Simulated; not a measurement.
# Mg on Ti(0001): change of the work function, part 2 of 4

Aim: the work function of Ti(0001) at several coverages of Mg (fcc site), and the dipole that each adsorbate carries.

Plane-wave DFT, PBE, built-in PAW.

So far, work function, upper face (eV): step 2 (the clean slab) 4.37.

**3. The covered slab, k-mesh 4×4×1, coverage 0.111 ML**

System of this step: Mg/Ti(0001). The cell holds 37 atoms: 36 Ti and 1 Mg. Its edges and angles: a = 8.850 Å, b = 8.850 Å, c = 27.512 Å, α = 90.0°, β = 90.0°, γ = 60.0°. Vacuum lies along c.

The clean slab as it ended is repeated in the plane and the adsorbate is set on one face; the cell's size fixes the coverage, and the k-mesh shrinks with it to keep the sampling density about even. Adsorbate and upper layers relax, since the dipole depends on the height.

input.yaml reads:

```yaml
crystal:
  lattice:
    - [8.8500000001, 0.0, 0.0]
    - [4.425, 7.6643248235, 0.0]
    - [0.0, 0.0, 27.511843628]
  atoms:
    - { symbol: Ti, position: [0.2222222222, 0.2222222222, 0.327131839] }
    - { symbol: Ti, position: [0.0, 0.0, 0.4122697174] }
    - { symbol: Ti, position: [0.2222222222, 0.2222222222, 0.4998793973] }
    - { symbol: Ti, position: [0.0, 0.0, 0.5787063526] }
    - { symbol: Ti, position: [0.2222222222, 0.5555555556, 0.327131839] }
    - { symbol: Ti, position: [0.0, 0.3333333333, 0.4122697174] }
    - { symbol: Ti, position: [0.2222222222, 0.5555555556, 0.4998793973] }
    - { symbol: Ti, position: [0.0, 0.3333333333, 0.5787063526] }
    - { symbol: Ti, position: [0.2222222222, 0.8888888889, 0.327131839] }
    - { symbol: Ti, position: [0.0, 0.6666666667, 0.4122697174] }
    - { symbol: Ti, position: [0.2222222222, 0.8888888889, 0.4998793973] }
    - { symbol: Ti, position: [0.0, 0.6666666667, 0.5787063526] }
    - { symbol: Ti, position: [0.5555555556, 0.2222222222, 0.327131839] }
    - { symbol: Ti, position: [0.3333333333, 0.0, 0.4122697174] }
    - { symbol: Ti, position: [0.5555555556, 0.2222222222, 0.4998793973] }
    - { symbol: Ti, position: [0.3333333333, 0.0, 0.5787063526] }
    - { symbol: Ti, position: [0.5555555556, 0.5555555556, 0.327131839] }
    - { symbol: Ti, position: [0.3333333333, 0.3333333333, 0.4122697174] }
    - { symbol: Ti, position: [0.5555555556, 0.5555555556, 0.4998793973] }
    - { symbol: Ti, position: [0.3333333333, 0.3333333333, 0.5787063526] }
    - { symbol: Ti, position: [0.5555555556, 0.8888888889, 0.327131839] }
    - { symbol: Ti, position: [0.3333333333, 0.6666666667, 0.4122697174] }
    - { symbol: Ti, position: [0.5555555556, 0.8888888889, 0.4998793973] }
    - { symbol: Ti, position: [0.3333333333, 0.6666666667, 0.5787063526] }
    - { symbol: Ti, position: [0.8888888889, 0.2222222222, 0.327131839] }
    - { symbol: Ti, position: [0.6666666667, 0.0, 0.4122697174] }
    - { symbol: Ti, position: [0.8888888889, 0.2222222222, 0.4998793973] }
    - { symbol: Ti, position: [0.6666666667, 0.0, 0.5787063526] }
    - { symbol: Ti, position: [0.8888888889, 0.5555555556, 0.327131839] }
    - { symbol: Ti, position: [0.6666666667, 0.3333333333, 0.4122697174] }
    - { symbol: Ti, position: [0.8888888889, 0.5555555556, 0.4998793973] }
    - { symbol: Ti, position: [0.6666666667, 0.3333333333, 0.5787063526] }
    - { symbol: Ti, position: [0.8888888889, 0.8888888889, 0.327131839] }
    - { symbol: Ti, position: [0.6666666667, 0.6666666667, 0.4122697174] }
    - { symbol: Ti, position: [0.8888888889, 0.8888888889, 0.4998793973] }
    - { symbol: Ti, position: [0.6666666667, 0.6666666667, 0.5787063526] }
    - { symbol: Mg, position: [0.1111111111, 0.1111111111, 0.672868161] }
kpoints:
  mp_grid: { grid: [4, 4, 1] }
hamiltonian:
  xc: pbe
scf:
  occupations: { method: fermi_dirac, width: 0.1 }
  convergence: { dr2_threshold: 1.0e-08 }
efield:
  axis: 3
  dipole_correction: true
  ramp_position: 0.97
  ramp_width: 0.06
relax:
  f_tol: 0.02
  max_steps: 60
  constraints:
    - { sites: [0, 1, 4, 5, 8, 9, 12, 13, 16, 17, 20, 21, 24, 25, 28, 29, 32, 33] }
output:
  write_potential: true
  write_density: true
  volumetric_format: npy
```

On the command line:

```sh
$ dft run input.yaml --threads 4 --pin off --max-ram 16384MiB --backend cpu --events-out ev --progress --plain --runs-dir out
```

Numbers of over 12 decimals in the logs are rounded to 6 here.

Output:

```text
[...]
Crystal: 37 atoms, lattice volume = 1866.108 Å³
Basis set: ecut = 420 eV, 36457 PW (Γ), exchange–correlation on 120×120×384 points (8 copies of the dense FFT grid, shifted against one another)
Bands: 266, of which v1, the nominal top of the filled ones, is band 221 counted from 1 (220 counted from 0)
Symmetry: 6 space group operations
[...]
k-points: 4 of 16 (time reversal used)
[...]
SCF iter   1: F=—  HF=-91895.962144 eV  |F-HF|=—  |Δ(HF+E_count)|=         —  Δρ=5.98e-3  dr2=6.32e0  ethr=1.77e-3  p=0.227 e·Å  D=2.20e-2 V/Å  ΔV_dip=-0.61 eV  dr2_dipole=1.43e0  V_vac-E_F(+/−)=3.50/4.10 eV  ⟨swp⟩=10.5  Hψ=4904  notcnv=0
[...]
SCF iter  11: F=-91895.865992 eV  HF=-91895.865992 eV  |F-HF|=2.88e-9  |Δ(HF+E_count)|=   2.43e-8  Δρ=2.03e-7  dr2=1.84e-9  ethr=2.26e-12  p=0.319 e·Å  D=3.09e-2 V/Å  ΔV_dip=-0.85 eV  dr2_dipole=6.31e-11  V_vac-E_F(+/−)=3.56/4.41 eV  ⟨swp⟩=11.2  Hψ=6735  notcnv=0
SCF 1 converged in 11 iterations: F = -91895.865992 eV  dr2 = 1.84e-9
[...]
relax step   1: F+E_penalty+E_count = -91895.86599162 eV  Δ(F+E_penalty+E_count) = +0.000e0 eV  max|allowed force component| = 5.872e-1 eV/Å  Δτ_max = 0.0000 Å  (11 SCF iters, accepted)
[...]
SCF iter   1: F=—  HF=-91896.024800 eV  |F-HF|=—  |Δ(HF+E_count)|=         —  Δρ=3.58e-3  dr2=1.05e0  ethr=3.88e-4  p=0.319 e·Å  D=3.09e-2 V/Å  ΔV_dip=-0.85 eV  dr2_dipole=3.25e-2  V_vac-E_F(+/−)=3.57/4.42 eV  ⟨swp⟩=1.2  Hψ=3224  notcnv=0
[...]
eigensolver tolerance schedule: the retry pair's looser diagonalisation over-reported the residual by 0.64 of it (diagonalisation noise at 0.10 of the residual, at the tolerance the schedule requests for it); recorded, not acted on — ethr = c·dr2/N_el stays at c = 1.0e-1
[...]
SCF iter   2: F=—  HF=-91895.973932 eV  |F-HF|=—  |Δ(HF+E_count)|=   5.09e-2  Δρ=1.47e-3  dr2=9.60e-2  ethr=2.37e-4  p=0.312 e·Å  D=3.02e-2 V/Å  ΔV_dip=-0.83 eV  dr2_dipole=6.95e-4  V_vac-E_F(+/−)=3.58/4.42 eV  ⟨swp⟩=2.0  Hψ=1518  notcnv=0
[...]
SCF iter  10: F=-91895.968674 eV  HF=-91895.968674 eV  |F-HF|=6.53e-9  |Δ(HF+E_count)|=   1.94e-7  Δρ=2.53e-7  dr2=2.74e-9  ethr=2.26e-12  p=0.302 e·Å  D=2.93e-2 V/Å  ΔV_dip=-0.81 eV  dr2_dipole=1.05e-11  V_vac-E_F(+/−)=3.61/4.41 eV  ⟨swp⟩=18.2  Hψ=11342  notcnv=0
SCF 2 converged in 10 iterations: F = -91895.968674 eV  dr2 = 2.74e-9
relax step   2: F+E_penalty+E_count = -91895.96867360 eV  Δ(F+E_penalty+E_count) = -1.027e-1 eV  max|allowed force component| = 3.755e-1 eV/Å  Δτ_max = 0.1679 Å  (10 SCF iters, accepted)
SCF iter   1: F=—  HF=-91896.005702 eV  |F-HF|=—  |Δ(HF+E_count)|=         —  Δρ=2.42e-3  dr2=1.32e0  ethr=1.05e-3  p=0.302 e·Å  D=2.93e-2 V/Å  ΔV_dip=-0.81 eV  dr2_dipole=3.51e-1  V_vac-E_F(+/−)=3.61/4.42 eV  ⟨swp⟩=4.8  Hψ=1918  notcnv=0
[...]
SCF iter  10: F=-91895.981037 eV  HF=-91895.981037 eV  |F-HF|=2.85e-9  |Δ(HF+E_count)|=   2.91e-8  Δρ=1.62e-7  dr2=7.91e-10  ethr=2.26e-12  p=0.274 e·Å  D=2.66e-2 V/Å  ΔV_dip=-0.73 eV  dr2_dipole=8.22e-13  V_vac-E_F(+/−)=3.68/4.41 eV  ⟨swp⟩=15.0  Hψ=9992  notcnv=0
SCF 3 converged in 10 iterations: F = -91895.981037 eV  dr2 = 7.91e-10
relax step   3: F+E_penalty+E_count = -91895.98103740 eV  Δ(F+E_penalty+E_count) = -1.236e-2 eV  max|allowed force component| = 3.082e-1 eV/Å  Δτ_max = 0.1728 Å  (10 SCF iters, accepted)
[...]
relax step   4: F+E_penalty+E_count = -91895.99218429 eV  Δ(F+E_penalty+E_count) = -1.115e-2 eV  max|allowed force component| = 3.477e-2 eV/Å  Δτ_max = 0.0747 Å  (9 SCF iters, accepted)
SCF iter   1: F=—  HF=-91895.991397 eV  |F-HF|=—  |Δ(HF+E_count)|=         —  Δρ=1.74e-4  dr2=3.03e-3  ethr=1.22e-5  p=0.288 e·Å  D=2.80e-2 V/Å  ΔV_dip=-0.77 eV  dr2_dipole=2.08e-4  V_vac-E_F(+/−)=3.64/4.41 eV  ⟨swp⟩=2.0  Hψ=1576  notcnv=0
[...]
SCF iter   7: F=-91895.992389 eV  HF=-91895.992389 eV  |F-HF|=1.12e-8  |Δ(HF+E_count)|=   5.50e-8  Δρ=2.22e-7  dr2=1.05e-9  ethr=2.26e-12  p=0.287 e·Å  D=2.78e-2 V/Å  ΔV_dip=-0.77 eV  dr2_dipole=1.63e-13  V_vac-E_F(+/−)=3.65/4.41 eV  ⟨swp⟩=11.8  Hψ=6931  notcnv=0
SCF 5 converged in 7 iterations: F = -91895.992389 eV  dr2 = 1.05e-9
relax step   5: F+E_penalty+E_count = -91895.99238898 eV  Δ(F+E_penalty+E_count) = -2.047e-4 eV  max|allowed force component| = 3.020e-3 eV/Å  Δτ_max = 0.0089 Å  (7 SCF iters, accepted)
NSCF: frozen V_eff on 4 k-points
[...]
SCF converged after 7 iterations
Free energy (F): -91895.992389 eV
[...]
Internal energy: -91893.759983 eV  (E = F + TS)
E sigma→0 (E₀):  -91894.876186 eV
Entropy (-TS):   -2.232406 eV (-60.335 meV/atom)
Fermi energy:    2.032028 eV
Dipole field:    D = 0.027837 V/Å  (p = 0.287077 e·Å, saw-weighted, corrected)
Work function:   Φ+ = 3.6477 eV   Φ− = 4.4136 eV
[...]
--- Forces (eV/Å), atoms counted from 1 ---
  atom   1  Ti    -0.01487312    -0.00858700     0.56921267
  atom   2  Ti    -0.00862950    -0.00498224    -0.64148305
  atom   3  Ti    -0.00038987    -0.00022509    -0.00085102
  atom   4  Ti    -0.00020226    -0.00011677     0.00186430
  atom   5  Ti    -0.00658282     0.00380059     0.61397989
  atom   6  Ti    -0.00000000     0.00996448    -0.64148305
  atom   7  Ti     0.00136275    -0.00078679     0.00147560
  atom   8  Ti    -0.00000000     0.00023355     0.00186430
  atom   9  Ti    -0.00000000     0.01717400     0.56921267
  atom  10  Ti     0.05534848    -0.03195546    -0.55302483
  atom  11  Ti    -0.00000000     0.00045018    -0.00085102
  atom  12  Ti    -0.00145212     0.00083838     0.00081790
  atom  13  Ti     0.00000000    -0.00760118     0.61397989
  atom  14  Ti     0.00862950    -0.00498224    -0.64148305
  atom  15  Ti    -0.00000000     0.00157357     0.00147560
  atom  16  Ti     0.00020226    -0.00011677     0.00186430
  atom  17  Ti     0.00658282     0.00380059     0.61397989
  atom  18  Ti     0.03739589     0.02159053    -0.56757195
  atom  19  Ti    -0.00136275    -0.00078679     0.00147560
  atom  20  Ti    -0.00065793    -0.00037986    -0.00147080
  atom  21  Ti    -0.01004679     0.00580052     0.57789401
  atom  22  Ti     0.00000000    -0.04318106    -0.56757195
  atom  23  Ti     0.00086927    -0.00050187     0.00016505
  atom  24  Ti    -0.00000000     0.00075971    -0.00147080
  atom  25  Ti     0.01487312    -0.00858700     0.56921267
  atom  26  Ti    -0.00000000     0.06391092    -0.55302483
  atom  27  Ti     0.00038987    -0.00022509    -0.00085102
  atom  28  Ti     0.00000000    -0.00167677     0.00081790
  atom  29  Ti     0.00000000    -0.01160104     0.57789401
  atom  30  Ti    -0.03739589     0.02159053    -0.56757195
  atom  31  Ti    -0.00000000     0.00100374     0.00016505
  atom  32  Ti     0.00065793    -0.00037986    -0.00147080
  atom  33  Ti     0.01004679     0.00580052     0.57789401
  atom  34  Ti    -0.05534848    -0.03195546    -0.55302483
  atom  35  Ti    -0.00086927    -0.00050187     0.00016505
  atom  36  Ti     0.00145212     0.00083838     0.00081790
  atom  37  Mg    -0.00000000    -0.00000000    -0.00302001
  max |Σ_I F_I| component: 3.29e-6 eV/Å
--- Band table (eV) ---
  k-point 0: bands = [... 217 lower, 2.0086, 2.0087, 2.0087, 2.0724, 2.0923, 2.0923, 2.1090, 2.1090, ... 41 higher]
  k-point 1: bands = [... 217 lower, 1.9497, 1.9754, 1.9875, 1.9942, 2.0321, 2.0896, 2.1009, 2.1193, ... 41 higher]
  k-point 2: bands = [... 217 lower, 1.9348, 1.9552, 2.0364, 2.0452, 2.0461, 2.0482, 2.1137, 2.1197, ... 41 higher]
  k-point 3: bands = [... 217 lower, 1.9246, 1.9508, 2.0218, 2.0350, 2.0457, 2.0757, 2.1015, 2.1134, ... 41 higher]
--- Relaxed structure (5 steps of the walk, 5 accepted, 0 SCFs on fresh bases) ---
  F+E_penalty+E_count = -91895.99238898 eV   max|allowed force component| = 3.020e-3 eV/Å
  atoms:
    - { symbol: Ti, position: [0.222222, 0.222222, 0.327131839] }
    - { symbol: Ti, position: [1.1111101403313757e-11, 1.1111101403313758e-11, 0.412270] }
    - { symbol: Ti, position: [0.223565, 0.223565, 0.498044] }
    - { symbol: Ti, position: [0.000667362, 0.000667362, 0.576157] }
    - { symbol: Ti, position: [0.222222, 0.555556, 0.327131839] }
    - { symbol: Ti, position: [1.1111112030448567e-11, 0.333333, 0.412270] }
    - { symbol: Ti, position: [0.221366, 0.555984, 0.501472] }
    - { symbol: Ti, position: [0.000667362, 0.331999, 0.576157] }
    - { symbol: Ti, position: [0.222222, 0.888889, 0.327131839] }
    - { symbol: Ti, position: [-2.2222279572048365e-11, 0.666667, 0.412270] }
    - { symbol: Ti, position: [0.223565, 0.886204, 0.498044] }
    - { symbol: Ti, position: [-0.00277736, 0.668055, 0.580471] }
    - { symbol: Ti, position: [0.555556, 0.222222, 0.327131839] }
    - { symbol: Ti, position: [0.333333, 1.1111101403313757e-11, 0.412270] }
    - { symbol: Ti, position: [0.555984, 0.221366, 0.501472] }
    - { symbol: Ti, position: [0.331999, 0.000667362, 0.576157] }
    - { symbol: Ti, position: [0.555556, 0.555556, 0.327131839] }
    - { symbol: Ti, position: [0.333333, 0.333333, 0.412270] }
    - { symbol: Ti, position: [0.555984, 0.555984, 0.501472] }
    - { symbol: Ti, position: [0.330141, 0.330141, 0.580646] }
    - { symbol: Ti, position: [0.555556, 0.888889, 0.327131839] }
    - { symbol: Ti, position: [0.333333, 0.666667, 0.412270] }
    - { symbol: Ti, position: [0.559977, 0.886678, 0.498860] }
    - { symbol: Ti, position: [0.330141, 0.673051, 0.580646] }
    - { symbol: Ti, position: [0.888889, 0.222222, 0.327131839] }
    - { symbol: Ti, position: [0.666667, -2.222223468803194e-11, 0.412270] }
    - { symbol: Ti, position: [0.886204, 0.223565, 0.498044] }
    - { symbol: Ti, position: [0.668055, -0.00277736, 0.580471] }
    - { symbol: Ti, position: [0.888889, 0.555556, 0.327131839] }
    - { symbol: Ti, position: [0.666667, 0.333333, 0.412270] }
    - { symbol: Ti, position: [0.886678, 0.559977, 0.498860] }
    - { symbol: Ti, position: [0.673051, 0.330141, 0.580646] }
    - { symbol: Ti, position: [0.888889, 0.888889, 0.327131839] }
    - { symbol: Ti, position: [0.666667, 0.666667, 0.412270] }
    - { symbol: Ti, position: [0.886678, 0.886678, 0.498860] }
    - { symbol: Ti, position: [0.668055, 0.668055, 0.580471] }
    - { symbol: Mg, position: [0.111111, 0.111111, 0.662877] }
```

Run time: 12 min. Hardware: 4 threads of Arm Neoverse V1, shared host; peak memory 8.1 GiB.

Step by step:

```tsv
step	energy less that of the first step (eV)	largest force component (eV/Å)
1	0.0000	0.5872
2	-0.1027	0.3755
3	-0.1150	0.3082
4	-0.1262	0.0348
5	-0.1264	0.0030
```

The run keeps the 6 symmetry operations that it works with, so distortions that break them were not tested.

The atoms that moved most (Å):

```tsv
atom	dx	dy	dz	length
Mg37	0.000	0.000	-0.275	0.275
Ti20	-0.042	-0.024	0.053	0.072
Ti32	0.042	-0.024	0.053	0.072
Ti24	0.000	0.049	0.053	0.072
Ti8	0.000	-0.010	-0.070	0.071
Ti16	-0.009	0.005	-0.070	0.071
Ti4	0.009	0.005	-0.070	0.071
Ti11	0.000	-0.021	-0.050	0.055
```

The relaxed structure:

```cif
data_structure
_symmetry_space_group_name_H-M 'P 1'
_symmetry_Int_Tables_number 1
_cell_length_a 8.8500
_cell_length_b 8.8500
_cell_length_c 27.5118
_cell_angle_alpha 90.000
_cell_angle_beta 90.000
_cell_angle_gamma 60.000
_cell_volume 1866.11
loop_
_atom_site_label
_atom_site_type_symbol
_atom_site_fract_x
_atom_site_fract_y
_atom_site_fract_z
_atom_site_occupancy
Ti1 Ti 0.22222 0.22222 0.32713 1
Ti2 Ti 0.00000 0.00000 0.41227 1
Ti3 Ti 0.22356 0.22356 0.49804 1
Ti4 Ti 0.00067 0.00067 0.57616 1
Ti5 Ti 0.22222 0.55556 0.32713 1
Ti6 Ti 0.00000 0.33333 0.41227 1
Ti7 Ti 0.22137 0.55598 0.50147 1
Ti8 Ti 0.00067 0.33200 0.57616 1
Ti9 Ti 0.22222 0.88889 0.32713 1
Ti10 Ti 0.00000 0.66667 0.41227 1
Ti11 Ti 0.22356 0.88620 0.49804 1
Ti12 Ti 0.99722 0.66806 0.58047 1
Ti13 Ti 0.55556 0.22222 0.32713 1
Ti14 Ti 0.33333 0.00000 0.41227 1
Ti15 Ti 0.55598 0.22137 0.50147 1
Ti16 Ti 0.33200 0.00067 0.57616 1
Ti17 Ti 0.55556 0.55556 0.32713 1
Ti18 Ti 0.33333 0.33333 0.41227 1
Ti19 Ti 0.55598 0.55598 0.50147 1
Ti20 Ti 0.33014 0.33014 0.58065 1
Ti21 Ti 0.55556 0.88889 0.32713 1
Ti22 Ti 0.33333 0.66667 0.41227 1
Ti23 Ti 0.55998 0.88668 0.49886 1
Ti24 Ti 0.33014 0.67305 0.58065 1
Ti25 Ti 0.88889 0.22222 0.32713 1
Ti26 Ti 0.66667 0.00000 0.41227 1
Ti27 Ti 0.88620 0.22356 0.49804 1
Ti28 Ti 0.66806 0.99722 0.58047 1
Ti29 Ti 0.88889 0.55556 0.32713 1
Ti30 Ti 0.66667 0.33333 0.41227 1
Ti31 Ti 0.88668 0.55998 0.49886 1
Ti32 Ti 0.67305 0.33014 0.58065 1
Ti33 Ti 0.88889 0.88889 0.32713 1
Ti34 Ti 0.66667 0.66667 0.41227 1
Ti35 Ti 0.88668 0.88668 0.49886 1
Ti36 Ti 0.66806 0.66806 0.58047 1
Mg37 Mg 0.11111 0.11111 0.66288 1
```

This step gave:

```
energy at zero smearing        : -91894.8762 eV
work function, upper face      : 3.648 eV
work function, lower face      : 4.414 eV
dipole along the normal        : 0.2871 e·Å
step between the vacuum levels : -0.7658 eV
```

Running mean over 2.342 Å of the planar mean; the ramp of the sawtooth is left out. Electron's electrostatic potential energy less the Fermi level against z:

```tsv
z (Å)	electron's electrostatic potential energy less the Fermi level (eV)
4	4.41
5	4.39
6	4.23
7	2.89
8	-3.13
9	-6.74
10	-6.59
11	-6.58
12	-6.42
13	-6.37
14	-6.91
15	-7.53
16	-6.76
17	-3.07
18	1.88
19	2.85
20	3.48
21	3.63
22	3.65
23	3.65
24	3.65
```

The relaxation took 5 steps and lowered the energy by 0.13 eV; the largest force on the free atoms ends at 0.0030 eV/Å.

The covered face has 3.65 eV, -0.73 eV against the clean one; the bare back face has moved by -0.01 eV, a measure of how thin the slab is.

[end of part 2 of 4]

[Logs are printed without paths, hosts, clocks, repeated set-up lines and the standing remarks that a program may print on its own settings, such as how far it seeks lower states.]

[Hosts, paths, dates, database ids (printed as entryN), source tags and the programs' standing remarks are cut or masked in the printed files.]

[Maps of the electrostatic potential energy from the program leave out the sawtooth potential of an applied field or a dipole correction, so their vacuum need not be flat; planar profiles and work functions include it.]
